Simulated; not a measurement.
# Gaps and forces of random alloy of the diamond Si-Ge line, x = 0.5 (64 atoms) up the ladder of functionals

What does exact exchange change in random alloy of the diamond Si-Ge line, x = 0.5 (64 atoms)?

Calculated with an electronic-structure code; Kohn-Sham DFT, PBE, PAW (set soft_2), plane waves.

## Step 1: The starting structure

The cell holds 64 atoms: 32 Ge and 32 Si. Its edges and angles: a = 11.229 Å, b = 11.229 Å, c = 11.229 Å, α = 90.0°, β = 90.0°, γ = 90.0°. It derives from Si (diamond Si-Ge) and Ge, repeated 2×2×2. Diamond Si-Ge: 64 atoms, 32 of 64 Si sites given to Ge at random, cell and internal coordinates interpolated linearly between the end members (Vegard's rule); not relaxed, displaced by a Gaussian of 0.02 Å. Lattice constants are starting values near those of PBE.

Before any run, some limits are plain. The host structure and its lattice constant were typed by rule, without a check against the phase diagram. Sampling is at Γ alone, for a cell whose shortest periodic width is 11 Å.

## Step 2: Plane-wave single point

The first run fixes the reference, at a cutoff of 420 eV.

Contents of input.yaml:

```yaml
crystal:
  lattice:
    - [11.229, 0.0, 0.0]
    - [0.0, 11.229, 0.0]
    - [0.0, 0.0, 11.229]
  atoms:
    - { symbol: Ge, position: [0.00289, 0.99891, 0.99906] }
    - { symbol: Ge, position: [0.12309, 0.12654, 0.1209] }
    - { symbol: Si, position: [0.00311, 0.24864, 0.25057] }
    - { symbol: Ge, position: [0.12456, 0.3776, 0.37133] }
    - { symbol: Ge, position: [0.24943, 0.99932, 0.25202] }
    - { symbol: Si, position: [0.37304, 0.12469, 0.37344] }
    - { symbol: Ge, position: [0.25008, 0.25104, 0.99804] }
    - { symbol: Ge, position: [0.37704, 0.37661, 0.12589] }
    - { symbol: Si, position: [0.0016, 0.99878, 0.49978] }
    - { symbol: Si, position: [0.12333, 0.12452, 0.62594] }
    - { symbol: Si, position: [0.99877, 0.24929, 0.74878] }
    - { symbol: Ge, position: [0.12349, 0.3738, 0.87498] }
    - { symbol: Si, position: [0.24801, 0.00042, 0.75296] }
    - { symbol: Ge, position: [0.37632, 0.12466, 0.87342] }
    - { symbol: Si, position: [0.24867, 0.25301, 0.50009] }
    - { symbol: Si, position: [0.37387, 0.37534, 0.62874] }
    - { symbol: Si, position: [0.00021, 0.5011, 0.00053] }
    - { symbol: Si, position: [0.12437, 0.62297, 0.12438] }
    - { symbol: Ge, position: [0.99963, 0.75104, 0.25149] }
    - { symbol: Ge, position: [0.12666, 0.87551, 0.37658] }
    - { symbol: Si, position: [0.24866, 0.50223, 0.25091] }
    - { symbol: Ge, position: [0.37447, 0.62587, 0.37487] }
    - { symbol: Si, position: [0.25202, 0.75271, 0.00389] }
    - { symbol: Ge, position: [0.37251, 0.87243, 0.1241] }
    - { symbol: Ge, position: [0.00029, 0.50156, 0.50056] }
    - { symbol: Si, position: [0.1214, 0.62445, 0.62647] }
    - { symbol: Si, position: [0.00041, 0.75136, 0.7496] }
    - { symbol: Ge, position: [0.12464, 0.87533, 0.87573] }
    - { symbol: Ge, position: [0.25035, 0.50021, 0.74881] }
    - { symbol: Si, position: [0.37567, 0.62522, 0.87701] }
    - { symbol: Ge, position: [0.25214, 0.75033, 0.49933] }
    - { symbol: Si, position: [0.37386, 0.87575, 0.62514] }
    - { symbol: Si, position: [0.49939, 8.0e-05, 0.9989] }
    - { symbol: Si, position: [0.62624, 0.1242, 0.12718] }
    - { symbol: Si, position: [0.50072, 0.25106, 0.24805] }
    - { symbol: Si, position: [0.6253, 0.37632, 0.3733] }
    - { symbol: Ge, position: [0.74953, 6.0e-05, 0.24755] }
    - { symbol: Si, position: [0.87556, 0.12651, 0.37347] }
    - { symbol: Si, position: [0.75062, 0.24766, 0.99993] }
    - { symbol: Si, position: [0.87212, 0.377, 0.12573] }
    - { symbol: Ge, position: [0.49996, 0.99862, 0.50227] }
    - { symbol: Si, position: [0.6285, 0.12169, 0.6272] }
    - { symbol: Ge, position: [0.5029, 0.2506, 0.74786] }
    - { symbol: Ge, position: [0.62654, 0.37468, 0.87392] }
    - { symbol: Ge, position: [0.74781, 0.00098, 0.75141] }
    - { symbol: Si, position: [0.87389, 0.12593, 0.87296] }
    - { symbol: Si, position: [0.75143, 0.25008, 0.49967] }
    - { symbol: Ge, position: [0.87482, 0.37655, 0.62634] }
    - { symbol: Ge, position: [0.50094, 0.50025, 0.00014] }
    - { symbol: Ge, position: [0.6261, 0.62541, 0.12622] }
    - { symbol: Ge, position: [0.49945, 0.74566, 0.25185] }
    - { symbol: Ge, position: [0.6289, 0.87579, 0.37482] }
    - { symbol: Ge, position: [0.74976, 0.49979, 0.25003] }
    - { symbol: Ge, position: [0.873, 0.62408, 0.37322] }
    - { symbol: Ge, position: [0.75044, 0.74947, 0.00088] }
    - { symbol: Si, position: [0.87469, 0.87676, 0.12538] }
    - { symbol: Si, position: [0.5039, 0.49662, 0.49885] }
    - { symbol: Si, position: [0.62661, 0.6295, 0.62456] }
    - { symbol: Ge, position: [0.50008, 0.7496, 0.75237] }
    - { symbol: Ge, position: [0.62449, 0.87621, 0.87443] }
    - { symbol: Si, position: [0.74773, 0.50056, 0.7509] }
    - { symbol: Si, position: [0.8773, 0.6248, 0.8739] }
    - { symbol: Si, position: [0.751, 0.75043, 0.5005] }
    - { symbol: Ge, position: [0.87487, 0.87707, 0.62566] }
kpoints:
  mp_grid: { grid: [1, 1, 1] }
hamiltonian:
  xc: pbe
scf:
  occupations: { method: fixed }
output:
  forces: true
  stress: true
  populations: true
  dos:
    method: { smearing: { sigma: 0.08 } }
    de: 0.1
    projected: { site_lists: { Ge: [Ge], Si: [Si] } }
  eigenvalues: true
  write_density: true
  write_potential: true
  volumetric_format: npy
```

Launch:

```
$ dft run input.yaml --threads 4 --pin off --max-ram 15872MiB --backend cpu --events-out ev --progress --plain --runs-dir out
```

Numbers of over 12 decimals in the logs are rounded to 6 here.

The program printed:

```text
Engine: dft, aarch64-unknown-linux-gnu
Pseudopotentials: kind: paw
Pseudopotential: Ge, paw, valence charge 14, recommended cutoff 420 eV (normal), Ge.paw
Pseudopotential: Si, paw, valence charge 4, recommended cutoff 420 eV (normal), Si.paw
[... 5 lines on functional and potentials left out ...]
Crystal: 64 atoms, lattice volume = 1415.870 Å³
Basis set: ecut = 420 eV, 27633 PW (Γ), exchange–correlation on 160×160×160 points (8 copies of the dense FFT grid, shifted against one another)
Bands: 352, of which v1, the nominal top of the filled ones, is band 288 counted from 1 (287 counted from 0)
Symmetry: 1 space group operations
Space group: P1 (ITA 1), of the structure as read, at distance tolerance 1.1e-4 Å
k-points: 1
[... 5 lines on functional and potentials left out ...]
Initial density: superposition of atomic densities (neutral atoms: chi_scale 0, normalization atom), corrected by the library's trained network
Initial wavefunctions: pseudopotential atomic-orbital guess
Functional: x = pbe(κ = 0.804, μ = 0.219515), c = pbe(β = 0.066725)
SCF iter   1: F=—  HF=-157775.606783 eV  |F-HF|=—  |Δ(HF+E_count)|=         —  Δρ=1.95e-3  dr2=6.96e-2  ethr=1.77e-3  ⟨swp⟩=4.0  Hψ=1126  notcnv=0  defer=59
preconditioner: auto → Resta (q_TF=auto, 2.349 Å⁻¹)  ε∞=4.9  [insulator: Δε(μ)=0.474 eV  Ē_g=7.947 eV  n_scr=304 (ndim 8)  ℏωp=15.8 eV  f_vac=0.008  ε∞_Penn≈4.9]
SCF iter   2: F=—  HF=-157775.584390 eV  |F-HF|=—  |Δ(HF+E_count)|=   2.24e-2  Δρ=1.06e-3  dr2=2.21e-2  ethr=1.21e-5  ⟨swp⟩=2.0  Hψ=695  notcnv=0  defer=62
SCF iter   3: F=—  HF=-157775.583283 eV  |F-HF|=—  |Δ(HF+E_count)|=   1.11e-3  Δρ=6.01e-4  dr2=5.89e-3  ethr=3.84e-6  ⟨swp⟩=2.0  Hψ=588  notcnv=0  defer=62
SCF iter   4: F=—  HF=-157775.580736 eV  |F-HF|=—  |Δ(HF+E_count)|=   2.55e-3  Δρ=1.82e-4  dr2=6.76e-4  ethr=1.02e-6  ⟨swp⟩=2.0  Hψ=586  notcnv=0  defer=62
SCF iter   5: F=—  HF=-157775.580928 eV  |F-HF|=—  |Δ(HF+E_count)|=   1.92e-4  Δρ=5.50e-5  dr2=4.49e-5  ethr=1.17e-7  ⟨swp⟩=2.0  Hψ=586  notcnv=0  defer=54
SCF iter   6: F=—  HF=-157775.581216 eV  |F-HF|=—  |Δ(HF+E_count)|=   2.87e-4  Δρ=1.60e-5  dr2=3.08e-6  ethr=7.80e-9  ⟨swp⟩=2.0  Hψ=586  notcnv=0  defer=54
SCF iter   7: F=—  HF=-157775.581219 eV  |F-HF|=—  |Δ(HF+E_count)|=   2.92e-6  Δρ=4.90e-6  dr2=3.31e-7  ethr=5.34e-10  ⟨swp⟩=2.0  Hψ=586  notcnv=0  defer=54
SCF iter   8: F=-157775.581219 eV  HF=-157775.581219 eV  |F-HF|=8.63e-8  |Δ(HF+E_count)|=   2.07e-7  Δρ=1.48e-6  dr2=3.13e-8  ethr=1.74e-11  ⟨swp⟩=18.0  Hψ=3366  notcnv=0
SCF 1 converged in 8 iterations: F = -157775.581219 eV  dr2 = 3.13e-8
  greatest PAW one-centre occupation: 0.998 electrons in one spin orbital (limit 2), on the Ge atom at site 50 (counted from 0), in its partial waves of l = 2
SCF converged after 8 iterations
Free energy (F): -157775.581219 eV
Harris-Foulkes:  -157775.581219 eV  (|F-HF|=8.63e-8)
Internal energy: -157775.581219 eV  (E = F + TS)
E sigma→0 (E₀):  -157775.581219 eV
Fermi energy:    7.147061 eV
--- Per-component energies (eV) ---
  E_band       = -5050.216913
  E_kinetic    = 4845.657989
  E_local      = -96441.829628  (includes V_loc(G=0)·N_el)
  E_nonlocal   = 14232.283891
  E_hartree    = 43000.034018
  E_xc         = -4169.087545
  E_vxc        = -3544.897226  (∫ρ·V_xc dr)
  E_paw        = -81069.370992  (= ΣΔE_a)
  E_vpaw       = -10141.519418  (= ΣTr[D̂ρ^β])
  E_aug_tail   = 0.010220  (compensation charges beyond the density's cutoff)
  E_ewald      = -38173.279173
  E_smearing   = -0.000000  (= −TS)
  E_closure    = 0.000000  (closes the sum)
  Σ components = -157775.581219   (vs F -157775.581219, Δ=0.00e0)
--- Forces (eV/Å), atoms counted from 1 ---
  atom   1  Ge    -1.21150607     0.22873663    -0.04880178
  atom   2  Ge     0.27573470     0.06602888     0.71615374
  atom   3  Si    -0.94184183     0.30125097    -0.33083565
  atom   4  Ge     0.27754455    -0.37150440     0.26302100
  atom   5  Ge     0.06991447     0.48912768    -0.36443597
  atom   6  Si     0.35935382     0.66203936     0.37932164
  atom   7  Ge     0.26541423    -0.00811510     0.19151114
  atom   8  Ge    -0.41635339    -0.03076409     0.36382406
  atom   9  Si    -0.24692461     0.71859570     0.00526837
  atom  10  Si     0.18823352     0.08929839    -0.14172447
  atom  11  Si    -0.04548094    -0.34961649     0.09083665
  atom  12  Ge    -0.43445665     0.18878612    -0.15205641
  atom  13  Si     0.17814443    -0.00094179    -0.84643407
  atom  14  Ge    -0.00297478    -0.27133315     0.04680447
[...]
atom  63  Si    -0.04870332    -0.12615709     0.12666486
  atom  64  Ge     0.24717690    -0.34241738    -0.27023663
  max |Σ_I F_I| component: 1.24e-5 eV/Å
--- Stress (GPa, compression-positive) ---
       -0.010724       0.142140      -0.128715
        0.142140      -0.010284       0.106581
       -0.128715       0.106581      -0.012132
  P = ⅓ Tr σ = -0.0110 GPa (-0.110 kbar)
--- Band table (eV) ---
  k-point 0: bands = ["-17.5063", "-17.4921", "-17.4856", "-17.4846", [... 336 levels ...], "11.4269", "11.4330", "11.4464", "11.4737", "11.4868", "11.5056", "11.5206", "11.5327", "11.5494", "11.5702", "11.5755", "11.6041"]
--- Löwdin populations: 64 sites ---
  site symbol       q [e]
     0     Ge     14.0081
     1     Ge     13.9876
     2     Si      3.9322
[...]
63     Ge     14.0309
  spilling = 0.003031 (of n_electrons = 576.000000)
```

Wall time 21 s (4 threads of Arm Neoverse V1, shared host); peak memory 1.7 GiB.

The column dr2 measures how far the density is from self-consistency, as an energy; F and HF (Harris–Foulkes) agree once it is small.

The run gave:

```
free energy                                      : -157775.5812 eV
free energy per atom                             : -2465.2435 eV/atom
SCF cycles                                       : 8
pressure                                         : -0.01105 GPa
r.m.s. force component                           : 0.3855 eV/Å
longest force                                    : 1.388 eV/Å
Fermi energy                                     : 7.147 eV
gap (highest filled to lowest empty level) : 0.4676 eV
spilling of the projection                       : 0.003031
```

The r.m.s. force component of 0.39 eV/Å and the pressure of -0.011 GPa set the scale for the differences below.

## Step 3: Functional HSE06

HSE06 mixes in a quarter of exact exchange at short range, which counters self-interaction, at a higher cost.

This step: Kohn-Sham DFT, HSE06, PAW (set soft_2), plane waves.

input.yaml, as its differences from that of step 2:

```diff
@@ -10,3 +10,3 @@
 hamiltonian:
-  xc: pbe
+  xc: hse06
 scf:
@@ -22,4 +22 @@
   eigenvalues: true
-  write_density: true
-  write_potential: true
-  volumetric_format: npy
```

The program printed:

```text
Warning: output.stress: scf.convergence.dr2_threshold = 1e-7 eV (the SCF's general default) is looser than the 1.6e-9 eV advised for a printed stress (1e-10 eV for each atom of the cell: 64, of which 16 are counted). What an SCF threshold leaves in a stress goes as its square root, and in the free energy as the threshold itself, and one threshold admits the most on a small cell: [...]
Warning: output.stress: scf.exx.energy_threshold = 1e-6 eV is looser than the 1.6e-7 eV advised for a stress under a hybrid functional (1e-8 eV for each atom of the cell: 64, of which 16 are counted). Every SCF of the exchange loop can meet its threshold on dr2 while the loop round them stops early: [...]
exact exchange: scf.exx.singularity resolves to wigner_seitz, which cuts the screened interaction at the faces of the exchange supercell's Wigner-Seitz cell, so that each pair interacts once, at the shortest of its separations (the periodic images that this leaves out come, [...]
[...]
davidson cushion auto → on  (no smearing: the cushion is to keep the highest requested band from converging to the state above it; pin scf.eigensolver.cushion to override)
Crystal: 64 atoms, lattice volume = 1415.870 Å³
Basis set: ecut = 420 eV, 27633 PW (Γ), exchange–correlation on 160×160×160 points (8 copies of the dense FFT grid, shifted against one another)
Bands: 352, of which v1, the nominal top of the filled ones, is band 288 counted from 1 (287 counted from 0)
Symmetry: 1 space group operations
[...]
k-points: 1
[...]
SCF iter   1: F=—  HF=-157775.540702 eV  |F-HF|=—  |Δ(HF+E_count)|=         —  Δρ=1.79e-3  dr2=6.32e-2  ethr=1.77e-3  ⟨swp⟩=14.0  Hψ=1663  notcnv=0
[...]
SCF iter   7: F=—  HF=-157775.541064 eV  |F-HF|=—  |Δ(HF+E_count)|=   1.52e-5  Δρ=2.82e-5  dr2=2.79e-5  ethr=9.61e-9  ⟨swp⟩=5.0  Hψ=911  notcnv=0
SCF iter   8: F=-157775.541067 eV  HF=-157775.541066 eV  |F-HF|=8.40e-7  |Δ(HF+E_count)|=   1.76e-6  Δρ=1.24e-5  dr2=1.94e-6  ethr=4.84e-9  ⟨swp⟩=4.0  Hψ=839  notcnv=0
SCF 1 stopped early in 8 iterations: F = -157775.541067 eV  dr2 = 1.94e-6
[...]
Exchange kernel: α = 0.2500, screened, ω = 0.2079 Å⁻¹, Wigner–Seitz truncation, v(0) = 956.1622 eV·Å³, q-mesh 1×1×1, nearest image of the exchange supercell L = 11.23 Å, pair-density grid 50×50×50, without the augmentation charges, whose exchange is taken in its separable form (sized by the pseudopotential files, [...]
Frozen-core exchange: fock
SCF iter   1: F=—  HF=-157819.942146 eV  |F-HF|=—  |Δ(HF+E_count)|=         —  Δρ=8.89e-3  dr2=4.33e-1  ethr=3.37e-9  ⟨swp⟩=11.0  Hψ=2759  notcnv=0
[...]
SCF iter   7: F=—  HF=-157819.802434 eV  |F-HF|=—  |Δ(HF+E_count)|=   5.22e-3  Δρ=1.65e-4  dr2=1.32e-3  ethr=3.37e-9  ⟨swp⟩=8.0  Hψ=1632  notcnv=0
SCF iter   8: F=-157819.802124 eV  HF=-157819.802159 eV  |F-HF|=3.56e-5  |Δ(HF+E_count)|=   2.75e-4  Δρ=3.43e-5  dr2=6.39e-5  ethr=3.37e-9  ⟨swp⟩=5.0  Hψ=1348  notcnv=0
SCF 2 stopped early in 8 iterations: F = -157819.802124 eV  dr2 = 6.39e-5
  Residual-converged pass: ⟨swp⟩=3.0  Hψ=839  notcnv=0  max |occ|·‖R‖ = 6.1e-6 eV (tolerance 6.7e-6 eV)  dr2=6.39e-5  dr2_onsite=2.92e-6  max |Δocc| = 0.0e0
hybrid outer 1: dexx = +2.323e-1 eV, tail = 6.55e-4 eV
[...]
Frozen-core exchange: fock
SCF iter   1: F=—  HF=-157819.806902 eV  |F-HF|=—  |Δ(HF+E_count)|=         —  Δρ=5.29e-5  dr2=5.15e-5  ethr=5.68e-7  ⟨swp⟩=4.0  Hψ=851  notcnv=0
[...]
SCF iter   6: F=—  HF=-157819.806911 eV  |F-HF|=—  |Δ(HF+E_count)|=   2.30e-7  Δρ=1.29e-6  dr2=2.70e-8  ethr=9.19e-12  ⟨swp⟩=6.0  Hψ=1132  notcnv=0  defer=18
SCF iter   7: F=-157819.806910 eV  HF=-157819.806911 eV  |F-HF|=6.05e-9  |Δ(HF+E_count)|=   5.47e-9  Δρ=3.73e-7  dr2=8.03e-9  ethr=4.49e-12  ⟨swp⟩=4.0  Hψ=857  notcnv=0  defer=18
SCF 3 converged in 7 iterations: F = -157819.806910 eV  dr2 = 8.03e-9
[...]
hybrid outer 2: dexx = +1.470e-5 eV, tail = 1.28e-7 eV, Δε = 2.99e-3 eV (about 5.57e-5 eV left of the loop's levels), ΔF = 5.65e-3 eV/Å (tail 4.65e-4)
[...]
Frozen-core exchange: fock
SCF iter   1: F=—  HF=-157819.806911 eV  |F-HF|=—  |Δ(HF+E_count)|=         —  Δρ=9.09e-7  dr2=1.55e-8  ethr=1.11e-10  ⟨swp⟩=10.0  Hψ=969  notcnv=0
[...]
SCF iter   3: F=-157819.806911 eV  HF=-157819.806911 eV  |F-HF|=6.40e-10  |Δ(HF+E_count)|=   2.53e-9  Δρ=2.16e-7  dr2=1.77e-9  ethr=2.44e-12  ⟨swp⟩=4.0  Hψ=835  notcnv=0
SCF 4 converged in 3 iterations: F = -157819.806911 eV  dr2 = 1.77e-9
[...]
hybrid SCF converged: 3 outer / 18 inner (+8 warm-up), last move |dexx| = 5.14e-9 eV, tail = 3.81e-9 eV
Stability not checked: this state was not tested for a lower state beside it, because the functional holds exact exchange (a hybrid, or Hartree-Fock), whose exchange loop this test does not read (fock_operator; see scf.lower_state_search)
Free energy (F): -157819.806911 eV
Frozen-core exchange: fock
[...]
Internal energy: -157819.806911 eV  (E = F + TS)
E sigma→0 (E₀):  -157819.806911 eV
Fermi energy:    6.784197 eV
[...]
Σ components = -157819.806911   (vs F -157819.806911, Δ=2.91e-11)
--- Forces (eV/Å), atoms counted from 1 ---
  atom   1  Ge    -1.22096008     0.23991023    -0.05654535
  atom   2  Ge     0.31894574     0.03378126     0.73135121
  atom   3  Si    -0.95592856     0.33382868    -0.35386367
  atom   4  Ge     0.26450559    -0.36615631     0.31854552
[...]
atom  64  Ge     0.23448501    -0.33992374    -0.25765642
  max |Σ_I F_I| component: 4.01e-5 eV/Å
--- Stress (GPa, compression-positive) ---
       -2.069691       0.141528      -0.130222
        0.141528      -2.064864       0.110355
       -0.130222       0.110355      -2.069137
  P = ⅓ Tr σ = -2.0679 GPa (-20.679 kbar)
--- Band table (eV) ---
[...]
--- Löwdin populations: 64 sites ---
  site symbol       q [e]
     0     Ge     14.0044
     1     Ge     13.9878
     2     Si      3.9325
[...]
63     Ge     14.0253
  spilling = 0.003225 (of n_electrons = 576.000000)
```

Elapsed: 6.5 min, on 4 threads; peak memory 4 GiB; 25 min of CPU time.

The program notes that the exchange threshold is loose for the stress and the SCF threshold is loose for the stress.

Forces differ from the reference by 23 meV/Å r.m.s., 6.0 % of their size; the pressure by -2.1 GPa and the gap by +0.69 eV. It took 6.5 min and 26 cycles; the reference's time can't be set against it, since the two runs asked for unlike analyses.

The run gave:

```yaml
free_energy: -157819.8069 eV
free_energy_per_atom: -2465.9345 eV/atom
scf_cycles: 26
pressure: -2.068 GPa
r_m_s_force_component: 0.3887 eV/Å
longest_force: 1.428 eV/Å
fermi_energy: 6.784 eV
spacing_of_highest_filled_and_lowest_empty_level: 1.156 eV
spilling_of_the_projection: 0.003225
```

Length of the force by element:

| element | coordination | atoms | mean length of the force (eV/Å) | spread | least | most |
| --- | --- | --- | --- | --- | --- | --- |
| Ge | all | 32 | 0.586 | 0.245 | 0.0707 | 1.25 |
| Si | all | 32 | 0.641 | 0.303 | 0.150 | 1.43 |

Löwdin charges by element (they lack the spilled electrons, 0.029 e an atom on average):

| element | coordination | atoms | mean charge (e) | spread | least | most |
| --- | --- | --- | --- | --- | --- | --- |
| Ge | all | 32 | -0.0035 | 0.0167 | -0.0302 | 0.0323 |
| Si | all | 32 | 0.0616 | 0.0174 | 0.0272 | 0.0974 |

Charge against the make-up of the first shell:

| Si neighbours of Ge | atoms | mean charge (e) |
| --- | --- | --- |
| 0 | 3 | 0.03 |
| 1 | 8 | 0.011 |
| 2 | 13 | -0.008 |
| 3 | 8 | -0.024 |

Density of states as counts of states in windows of 1 eV (from the Fermi level), total and the larger projections:

| from (eV) | to (eV) | total | Si p | Ge p | Si s | Ge s |
| --- | --- | --- | --- | --- | --- | --- |
| -18 | -14 | 0.0 | 0.0 | 0.0 | 0.0 | 0.0 |
| -14 | -13 | 2.0 | 0.0 | 0.0 | 0.7 | 1.2 |
| -13 | -12 | 12.0 | 1.4 | 1.6 | 2.8 | 6.1 |
| -12 | -11 | 26.4 | 3.4 | 3.8 | 7.9 | 11.2 |
| -11 | -10 | 5.6 | 0.6 | 0.8 | 3.1 | 1.1 |
| -10 | -9 | 18.6 | 3.3 | 3.5 | 4.2 | 7.5 |
| -9 | -8 | 17.4 | 3.3 | 3.2 | 7.5 | 3.4 |
| -8 | -7 | 7.9 | 2.7 | 2.7 | 1.5 | 0.9 |
| -7 | -6 | 24.0 | 6.3 | 6.1 | 6.3 | 5.2 |
| -6 | -5 | 0.0 | 0.0 | 0.0 | 0.0 | 0.0 |
| -5 | -4 | 47.1 | 20.2 | 19.8 | 3.7 | 2.9 |
| -4 | -3 | 24.9 | 12.2 | 11.9 | 0.4 | 0.3 |
| -3 | -2 | 22.4 | 11.8 | 10.4 | 0.0 | 0.0 |
| -2 | -1 | 41.6 | 20.0 | 21.2 | 0.0 | 0.0 |
| -1 | 0 | 4.9 | 2.1 | 2.6 | 0.0 | 0.0 |
| 0 | 1 | 1.1 | 0.5 | 0.6 | 0.0 | 0.0 |
| 1 | 2 | 32.0 | 9.5 | 8.0 | 5.5 | 6.1 |
| 2 | 3 | 23.0 | 7.5 | 6.2 | 3.5 | 3.4 |
| 3 | 4 | 21.0 | 6.0 | 6.0 | 2.4 | 1.9 |
| 4 | 5 | 20.7 | 8.0 | 6.9 | 0.1 | 0.1 |

The curve was stored every 0.100 eV, coarse against its broadening of 0.08 eV, so these counts are rough.

With fixed occupations the program's Fermi level is the highest filled level; weight inside the gap is the broadening of levels at its edges.

The stored curve holds about 256 of the 576 electrons; the rest, give or take the few that broadening carries across the Fermi level, lie in deeper levels below its range.

The levels nearest the highest filled one (over half full), pooled over k-points and spins:

| level less the highest filled one (eV) | occupation |
| --- | --- |
| -1.41 | 2 |
| -1.37 | 2 |
| -1.34 | 2 |
| -0.0741 | 2 |
| -0.0698 | 2 |
| 0 | 2 |
| 1.16 | 0 |
| 1.24 | 0 |
| 1.26 | 0 |
| 1.29 | 0 |
| 1.31 | 0 |
| 1.31 | 0 |

(Part 1 of 4 ends here.)

[Logs are printed without paths, hosts, clocks, repeated set-up lines and the standing remarks that a program may print on its own settings, such as how far it seeks lower states.]

[Hosts, paths, dates, database ids (printed as entryN), source tags and the programs' standing remarks are cut or masked in the printed files.]
